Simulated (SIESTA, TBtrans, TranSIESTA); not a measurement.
# Green-function transport: C8 chain between two Si chains, part 3 of 4

Aim: the current through C8 chain between two Si chains as the bias grows, with the potential solved under bias. The current runs along the third cell vector; the first and last atoms are layers of the leads.

SIESTA 5.4.2, TranSIESTA 5.4.2 and TBtrans 5.4.2; PBE, numerical atomic orbitals (SZP), PseudoDojo norm-conserving files converted to PSML; Green functions with half-infinite leads (the session's first sound run).

So far, transmission at the Fermi level: step 4 (transmission at zero bias) 1.43. Also open channels of the lead: step 4 3.00.

### 6. Transmission and current under bias, bias 0.3 V

This step: PBE, numerical atomic orbitals (SZP), PseudoDojo norm-conserving files converted to PSML; open system by non-equilibrium Green functions (TBtrans 5.4.2).

The transmission is formed anew from the Hamiltonian under bias, and the current is its integral weighted by the difference of the leads' Fermi functions.

The input, TBT.fdf:

```
TS.Voltage 0.3 eV
%block TBT.k
  1 0 0 0.0
  0 1 0 0.0
  0 0 1 0.0
%endblock TBT.k
%block TBT.Contour.line
  from -2.0125 eV to 2.0125 eV
  delta 0.025 eV
  method mid-rule
%endblock TBT.Contour.line
TBT.T.Bulk true
TBT.DOS.Gf true
TBT.T.Eig 3
TBT.Elecs.Eta 0.0001 eV
TBT.DOS.A true
TBT.Current.Orb true
%include DEV.fdf
```

The run is started by

```sh
> OMP_NUM_THREADS=1 mpirun -n 2 tbtrans TBT.fdf > main.tbt0.3.out
```

What it wrote:

```text
[set-up: chosen lines alone; mixer, timer, moment and ruler lines and repeats of a warning are left out throughout]
                           *  WELCOME TO TBtrans  *
reinit: Reading from file TBT.fdf
reinit: System Label: DEV
tbt: Number of transport k-points = 1
tbt: Electronic temperature (reference)             =  300.0000 K
tbt: Voltage                                        =    0.3000 Volts
tbt:           >> Electrodes <<
tbt: >> Left
tbt:   Chemical shift                               =    0.150000 eV
tbt:   Electronic temperature                       =  300.000000 K
tbt:   Electrode self-energy imaginary Eta          =  0.1000E-03 eV
tbt: >> Right
tbt:   Chemical shift                               =   -0.150000 eV
tbt:   Electronic temperature                       =  300.000000 K
tbt:   Electrode self-energy imaginary Eta          =  0.1000E-03 eV
ts:              >> TBtrans contour <<
 Left principal cell is perfect!
 Right principal cell is perfect!
Region (12): [A]-device
  [ 5 -- 16 ]
  [ 1 -- 4 ]
  [ 5 -- 8 ]
  [ 17 -- 20 ]
  [ 13 -- 16 ]
Region (4): [TRI] device region
tbt: [memory] sum of electrode and sparse: 661.945 kB
tbt: Estimated file size of DEV.TBT.nc: 4.746 MB
[...]
Currents (ensure entire Fermi function window):
Left -> Right, V [V] / I [A]: 0.300000     V / 0.163708E-04 A
Left -> Right, V [V] / P [W]: 0.300000     V / -.235336E-05 W
```

The job ended after 1.2 s (2 MPI ranks of Arm Neoverse V1, shared host; peak memory 0.19 GiB).

Numbers from this step:

```
transmission at the Fermi level : 1.411
current                         : 3.27e-5 A, both spins
```

One spin; bias 0.3 V; set to 0 where a lead has no channel. Table of transmission by energy, zero at the mean Fermi level:

```tsv
energy (eV)	transmission
-2.000	0
-1.900	0
-1.800	0
-1.700	0
-1.600	0
-1.500	0
-1.400	0
-1.300	0
-1.200	0
-1.100	0.172
-1.000	0.313
-0.900	0.433
-0.800	0.551
-0.700	0.669
-0.600	0.786
-0.500	0.902
-0.400	1.01
-0.300	1.12
-0.200	1.22
-0.100	1.32
0.000	1.41
0.100	1.50
0.200	1.58
0.300	1.66
0.400	1.74
0.500	1.80
0.600	1.86
0.700	1.91
0.800	1.94
0.900	1.97
1.000	1.99
1.100	2.00
1.200	2.00
1.300	2.00
1.400	1.99
1.500	1.99
1.600	1.98
1.700	1.97
1.800	1.97
1.900	1.97
2.000	1.97
```

The current is 32.7 μA for both spins, so I/V is 1.41 G0. TBtrans prints one spin, half of that. By hand: Landauer's sum over the window from -0.15 to 0.15 eV: T at five even points is 1.27, 1.34, 1.41, 1.48, 1.54, Simpson's rule gives a mean of 1.41, and I ≈ 77.48 µS × 1.41 × 0.3 V = 32.8 μA, with sharp Fermi edges.

### 7. Self-consistent junction under bias, bias 0.6 V

This step: PBE, numerical atomic orbitals (SZP), PseudoDojo norm-conserving files converted to PSML; open system by non-equilibrium Green functions (TranSIESTA 5.4.2).

The bias moves on to 0.6 V from the last converged density.

The input, DEV.fdf:

```
SystemLabel DEV
NumberOfAtoms 20
NumberOfSpecies 2
%block ChemicalSpeciesLabel
  1 14 Si
  2 6 C
%endblock ChemicalSpeciesLabel
LatticeConstant 1.0 Ang
%block LatticeVectors
  9.000000 0.000000 0.000000
  0.000000 9.000000 0.000000
  0.000000 0.000000 36.503000
%endblock LatticeVectors
AtomicCoordinatesFormat Ang
%block AtomicCoordinatesAndAtomicSpecies
  4.500000 4.500000 1.100000 1
  4.500000 4.500000 3.300000 1
  4.500000 4.500000 5.500000 1
  4.500000 4.500000 7.700000 1
  4.500000 4.500000 9.900000 1
  4.500000 4.500000 12.100000 1
  4.500000 4.500000 13.781500 2
  4.500000 4.500000 15.011500 2
  4.500000 4.500000 16.351500 2
  4.500000 4.500000 17.581500 2
  4.500000 4.500000 18.921500 2
  4.500000 4.500000 20.151500 2
  4.500000 4.500000 21.491500 2
  4.500000 4.500000 22.721500 2
  4.500000 4.500000 24.403000 1
  4.500000 4.500000 26.603000 1
  4.500000 4.500000 28.803000 1
  4.500000 4.500000 31.003000 1
  4.500000 4.500000 33.203000 1
  4.500000 4.500000 35.403000 1
%endblock AtomicCoordinatesAndAtomicSpecies
XC.Functional GGA
XC.Authors PBE
PAO.BasisSize SZP
PAO.EnergyShift 0.01 Ry
PAO.SplitNorm 0.15
Mesh.Cutoff 250 Ry
ElectronicTemperature 300 K
Spin non-polarized
MaxSCFIterations 120
SCF.MustConverge true
SCF.DM.Tolerance 0.002
SCF.H.Tolerance 0.03 eV
TS.SCF.DM.Tolerance 0.0001
TS.SCF.H.Tolerance 3.675e-04 Ry
SCF.Mixer.Method Pulay
SCF.Mixer.Weight 0.1
SCF.Mixer.History 4
WriteMullikenPop 1
%block kgrid.MonkhorstPack
  1 0 0 0.0
  0 1 0 0.0
  0 0 5 0.0
%endblock kgrid.MonkhorstPack
%block TS.Elecs
  Left
  Right
%endblock TS.Elecs
%block TS.Elec.Left
  HS ELEC.TSHS
  DM-init bulk
  chemical-potential Left
  semi-inf-direction -A3
  electrode-position 1
  bulk true
  Eta 0.0001 eV
  Out-of-core true
  tbt.Out-of-core false
%endblock TS.Elec.Left
%block TS.Elec.Right
  HS ELEC.TSHS
  DM-init bulk
  chemical-potential Right
  semi-inf-direction +A3
  electrode-position end -1
  bulk true
  Eta 0.0001 eV
  Out-of-core true
  tbt.Out-of-core false
%endblock TS.Elec.Right
%block TS.ChemPots
  Left
  Right
%endblock TS.ChemPots
%block TS.ChemPot.Left
  mu V/2
  contour.eq
    begin
      C-Left
      T-Left
    end
%endblock TS.ChemPot.Left
%block TS.Contour.C-Left
  part circle
  from -30.0 eV + V/2 to -10 kT + V/2
  points 25
  method g-legendre
%endblock TS.Contour.C-Left
%block TS.Contour.T-Left
  part tail
  from prev to inf
  points 10
  method g-fermi
%endblock TS.Contour.T-Left
%block TS.ChemPot.Right
  mu -V/2
  contour.eq
    begin
      C-Right
      T-Right
    end
%endblock TS.ChemPot.Right
%block TS.Contour.C-Right
  part circle
  from -30.0 eV - V/2 to -10 kT - V/2
  points 25
  method g-legendre
%endblock TS.Contour.C-Right
%block TS.Contour.T-Right
  part tail
  from prev to inf
  points 10
  method g-fermi
%endblock TS.Contour.T-Right
TS.Elecs.Neglect.Principal true
TS.Contours.Eq.Pole 2.5 eV
%block TS.Contours.nEq
  neq
%endblock TS.Contours.nEq
%block TS.Contour.nEq.neq
  part line
  from -|V|/2 - 5 kT to |V|/2 + 5 kT
  delta 0.02 eV
  method mid-rule
%endblock TS.Contour.nEq.neq
SaveElectrostaticPotential true
DM.UseSaveDM true
SolutionMethod transiesta
TS.Voltage 0.6 eV
TS.SCF.dQ.Converge false
TS.Contours.nEq.Eta 0.005 eV
```

The run is started by

```sh
> OMP_NUM_THREADS=1 mpirun -n 2 siesta DEV.fdf > main.scf0.6.out
```

What it wrote:

```text
[...]
initatomlists: Number of atoms, orbitals, and projectors:     20   180   280
siesta: k-grid: Number of k-points = 3
ts: Voltage                                         =    0.6000 Volts
Attempting to read DM, EDM from TSDE file... Succeeded...
InitMesh: MESH = 90 x 90 x 360 = 2916000
[...]
iscf     Eharris(eV)        E_KS(eV)     FreeEng(eV)     dDmax    Ef(eV) dHmax(eV)
[...]
ts-scf:    6    -3051.120561    -3051.111458    -3051.111458  0.000725 -5.393529  0.013775
ts-q:    46.826    14.795     1.172    14.795     1.212  0.455E-02
[...]
ts-q:    46.826    14.795     1.172    14.795     1.212  0.465E-02
ts-scf:    9    -3051.112663    -3051.110284    -3051.110284  0.000090 -5.393529  0.004935
[...]
SCF Convergence by DM+H criterion
max |DM_out - DM_in|         :     0.0000896535
max |H_out - H_in|      (eV) :     0.0049354706
     Q(TS) - Q(dev)          :     0.0046545457
SCF cycle converged after 9 iterations
Total charge                  [Q]  :     80.00465
Excess charge                [dQ]  :  4.65455E-03
siesta:         Total =   -2637.093847
siesta:         Fermi =      -5.393529
dhscf: Vacuum level (max, mean) =    1.068913    0.343514 eV
Job completed
```

Run time: 19 s. Hardware: 2 MPI ranks; peak memory 0.73 GiB.

The potential energy less that at 0 V, bias 0.6 V oscillates, so the rows of the table below give means over windows of 1 Å about each position, cut where the curve ends. Its maxima inside the range that stand out by 2 % of the span (Å: eV): 12.0: 0.211, 14.8: 0.0864, 17.4: 0.0393, 20.0: -0.00722, 22.5: -0.0666, 26.1: -0.134. Its minima: 10.7: 0.112, 14.0: 0.0574, 16.4: -0.00248, 19.0: -0.0520, 21.6: -0.106, 24.4: -0.249.

Electrostatic, mean over the points within 1.5 Å of the atoms' projections. The potential energy less that at 0 V, bias 0.6 V by z; means over each step:

```tsv
z (Å)	potential energy less that at 0 V, bias 0.6 V (eV)
0	0.296
1	0.284
2	0.268
3	0.253
4	0.237
5	0.224
6	0.216
7	0.220
8	0.200
9	0.149
10	0.132
11	0.133
12	0.195
13	0.116
14	0.0656
15	0.0756
16	0.0162
17	0.0216
18	0.00722
19	-0.0431
20	-0.0160
21	-0.0755
22	-0.0879
23	-0.102
24	-0.206
25	-0.212
26	-0.140
27	-0.152
28	-0.186
29	-0.230
30	-0.227
31	-0.227
32	-0.236
33	-0.249
34	-0.263
35	-0.278
36	-0.293
```

The open region is not held to a fixed charge; it ends 0.0046 electron over neutrality, which is small. Over a third of the bias falls in the electrode layers or within 2 Å of them; a longer scattering region was not tried.

### 8. Transmission and current under bias, bias 0.6 V

This step: PBE, numerical atomic orbitals (SZP), PseudoDojo norm-conserving files converted to PSML; open system by non-equilibrium Green functions (TBtrans 5.4.2).

Changes to TBT.fdf since step 6:

```diff
@@ -1,2 +1,2 @@
-TS.Voltage 0.3 eV
+TS.Voltage 0.6 eV
 %block TBT.k
```

The run is started by

```sh
> OMP_NUM_THREADS=1 mpirun -n 2 tbtrans TBT.fdf > main.tbt0.6.out
```

What it wrote:

```text
[set-up: chosen lines alone; mixer, timer, moment and ruler lines and repeats of a warning are left out throughout]
                           *  WELCOME TO TBtrans  *
reinit: Reading from file TBT.fdf
reinit: System Label: DEV
tbt: Number of transport k-points = 1
tbt: Electronic temperature (reference)             =  300.0000 K
tbt: Voltage                                        =    0.6000 Volts
tbt:           >> Electrodes <<
tbt: >> Left
tbt:   Chemical shift                               =    0.300000 eV
tbt:   Electronic temperature                       =  300.000000 K
[...]
tbt:   Electronic temperature                       =  300.000000 K
tbt:   Electrode self-energy imaginary Eta          =  0.1000E-03 eV
ts:              >> TBtrans contour <<
 Left principal cell is perfect!
 Right principal cell is perfect!
Region (12): [A]-device
  [ 5 -- 16 ]
  [ 1 -- 4 ]
  [ 5 -- 8 ]
  [ 17 -- 20 ]
  [ 13 -- 16 ]
Region (4): [TRI] device region
tbt: [memory] sum of electrode and sparse: 661.945 kB
tbt: Estimated file size of DEV.TBT.nc: 4.746 MB
[...]
Currents (ensure entire Fermi function window):
Left -> Right, V [V] / I [A]: 0.600000     V / 0.316699E-04 A
Left -> Right, V [V] / P [W]: 0.600000     V / -.881794E-05 W
```

Run time: 1.2 s. Hardware: 2 MPI ranks; peak memory 0.19 GiB.

One spin; bias 0.6 V; set to 0 where a lead has no channel. The transmission by energy, zero at the mean Fermi level:

energy (eV), transmission and a bar:
```
   -2.000       0.00 
   -1.800       0.00 
   -1.600       0.00 
   -1.400       0.00 
   -1.200       0.00 
   -1.000       0.13 ##
   -0.800       0.66 ##########
   -0.600       0.83 ############
   -0.400       1.01 ###############
   -0.200       1.18 ##################
    0.000       1.36 ####################
    0.200       1.55 #######################
    0.400       1.72 ##########################
    0.600       1.86 ############################
    0.800       1.95 #############################
    1.000       1.99 ##############################
    1.200       2.00 ##############################
    1.400       1.99 ##############################
    1.600       1.98 ##############################
    1.800       1.97 ##############################
    2.000       1.97 ##############################
```

The current is 63.3 μA for both spins, so I/V is 1.36 G0. TBtrans prints one spin, half of that.

### 9. The open system under bias, bias 0.9 V

This step: PBE, numerical atomic orbitals (SZP), PseudoDojo norm-conserving files converted to PSML; open system by non-equilibrium Green functions (TranSIESTA 5.4.2).

The bias moves on to 0.9 V from the last converged density.

Changes to DEV.fdf since step 7:

```diff
@@ -143,3 +143,3 @@
 SolutionMethod transiesta
-TS.Voltage 0.6 eV
+TS.Voltage 0.9 eV
 TS.SCF.dQ.Converge false
```

The run is started by

```sh
> OMP_NUM_THREADS=1 mpirun -n 2 siesta DEV.fdf > main.scf0.9.out
```

What it wrote:

```text
[...]
initatomlists: Number of atoms, orbitals, and projectors:     20   180   280
siesta: k-grid: Number of k-points = 3
ts: Voltage                                         =    0.9000 Volts
Attempting to read DM, EDM from TSDE file... Succeeded...
InitMesh: MESH = 90 x 90 x 360 = 2916000
[...]
iscf     Eharris(eV)        E_KS(eV)     FreeEng(eV)     dDmax    Ef(eV) dHmax(eV)
[...]
ts-scf:    8    -3050.837178    -3050.835292    -3050.835292  0.000380 -5.393529  0.008760
ts-q:    46.827    14.795     1.159    14.795     1.219 -0.528E-03
[...]
ts-q:    46.827    14.795     1.159    14.795     1.219 -0.162E-03
ts-scf:   11    -3050.835302    -3050.840225    -3050.840225  0.000056 -5.393529  0.002231
[...]
SCF Convergence by DM+H criterion
max |DM_out - DM_in|         :     0.0000555393
max |H_out - H_in|      (eV) :     0.0022313332
     Q(TS) - Q(dev)          :    -0.0001619183
SCF cycle converged after 11 iterations
Total charge                  [Q]  :     79.99984
Excess charge                [dQ]  : -1.61918E-04
siesta:         Total =   -2636.823788
siesta:         Fermi =      -5.393529
dhscf: Vacuum level (max, mean) =    1.077526    0.337148 eV
Job completed
```

It took 21 s on 2 MPI ranks; peak memory 0.73 GiB.

The potential energy less that at 0 V, bias 0.9 V oscillates, so the rows of the table below give means over windows of 2 Å about each position, cut where the curve ends. Its maxima inside the range that stand out by 2 % of the span (Å: eV): 12.0: 0.316, 14.8: 0.137, 17.4: 0.0663, 20.1: -0.00616, 22.5: -0.103, 26.2: -0.230. Its minima: 10.7: 0.172, 14.0: 0.0929, 16.4: -0.00203, 19.0: -0.0817, 21.6: -0.170, 24.6: -0.401.

Electrostatic, mean over the points within 1.5 Å of the atoms' projections. Potential energy less that at 0 V, bias 0.9 V against z; means over each step:

```tsv
z (Å)	potential energy less that at 0 V, bias 0.9 V (eV)
0	0.438
2	0.403
4	0.356
6	0.324
8	0.285
10	0.197
12	0.255
14	0.123
16	0.0450
18	0.00423
20	-0.0479
22	-0.138
24	-0.310
26	-0.257
28	-0.291
30	-0.346
32	-0.359
34	-0.397
36	-0.434
```

The open region is not held to a fixed charge; it ends 1.6e-4 electron under neutrality, which is small. Over a third of the bias falls in the electrode layers or within 2 Å of them; a longer scattering region was not tried.

### 10. Transmission and current under bias, bias 0.9 V

This step: PBE, numerical atomic orbitals (SZP), PseudoDojo norm-conserving files converted to PSML; open system by non-equilibrium Green functions (TBtrans 5.4.2).

Changes to TBT.fdf since step 8:

```diff
@@ -1,2 +1,2 @@
-TS.Voltage 0.6 eV
+TS.Voltage 0.9 eV
 %block TBT.k
```

The run is started by

```sh
> OMP_NUM_THREADS=1 mpirun -n 2 tbtrans TBT.fdf > main.tbt0.9.out
```

What it wrote:

```text
[set-up: chosen lines alone; mixer, timer, moment and ruler lines and repeats of a warning are left out throughout]
                           *  WELCOME TO TBtrans  *
reinit: Reading from file TBT.fdf
reinit: System Label: DEV
tbt: Number of transport k-points = 1
tbt: Electronic temperature (reference)             =  300.0000 K
tbt: Voltage                                        =    0.9000 Volts
tbt:           >> Electrodes <<
tbt: >> Left
tbt:   Chemical shift                               =    0.450000 eV
tbt:   Electronic temperature                       =  300.000000 K
[...]
tbt:   Electronic temperature                       =  300.000000 K
tbt:   Electrode self-energy imaginary Eta          =  0.1000E-03 eV
ts:              >> TBtrans contour <<
 Left principal cell is perfect!
 Right principal cell is perfect!
Region (12): [A]-device
  [ 5 -- 16 ]
  [ 1 -- 4 ]
  [ 5 -- 8 ]
  [ 17 -- 20 ]
  [ 13 -- 16 ]
Region (4): [TRI] device region
tbt: [memory] sum of electrode and sparse: 661.945 kB
tbt: Estimated file size of DEV.TBT.nc: 4.746 MB
[...]
Currents (ensure entire Fermi function window):
Left -> Right, V [V] / I [A]: 0.900000     V / 0.453710E-04 A
Left -> Right, V [V] / P [W]: 0.900000     V / -.182194E-04 W
```

The job ended after 1.3 s (2 MPI ranks; peak memory 0.2 GiB).

One spin; bias 0.9 V; set to 0 where a lead has no channel. Table of transmission by energy, zero at the mean Fermi level:

energy (eV), transmission and a bar:
```
   -2.000       0.00 
   -1.900       0.00 
   -1.800       0.00 
   -1.700       0.00 
   -1.600       0.00 
   -1.500       0.00 
   -1.400       0.00 
   -1.300       0.00 
   -1.200       0.00 
   -1.100       0.00 
   -1.000       0.00 
   -0.900       0.00 
   -0.825       1.10 #################
   -0.800       1.03 ###############
   -0.700       0.91 ##############
   -0.600       0.91 ##############
   -0.500       0.94 ##############
   -0.400       0.98 ###############
   -0.300       1.03 ################
   -0.200       1.10 #################
   -0.100       1.18 ##################
    0.000       1.27 ###################
    0.100       1.37 #####################
    0.200       1.48 ######################
    0.300       1.59 ########################
    0.400       1.69 #########################
    0.500       1.78 ###########################
    0.600       1.86 ############################
    0.700       1.92 #############################
    0.800       1.96 #############################
    0.900       1.98 ##############################
    1.000       1.99 ##############################
    1.100       2.00 ##############################
    1.200       2.00 ##############################
    1.300       1.99 ##############################
    1.400       1.99 ##############################
    1.500       1.98 ##############################
    1.600       1.98 ##############################
    1.700       1.98 ##############################
    1.800       1.97 ##############################
    1.900       1.97 ##############################
    2.000       1.97 ##############################
```

The current is 90.7 μA for both spins, so I/V is 1.30 G0. TBtrans prints one spin, half of that.

(Continued in part 4 of 4.)

[Logs are printed without paths, hosts, clocks, repeated set-up lines and the standing remarks that a program may print on its own settings, such as how far it seeks lower states.]

[Hosts, paths, dates, database ids (printed as entryN), source tags and the programs' standing remarks are cut or masked in the printed files.]

[The hand estimate by Mott's formula is printed only where it lies within 25 % of the full integral.]
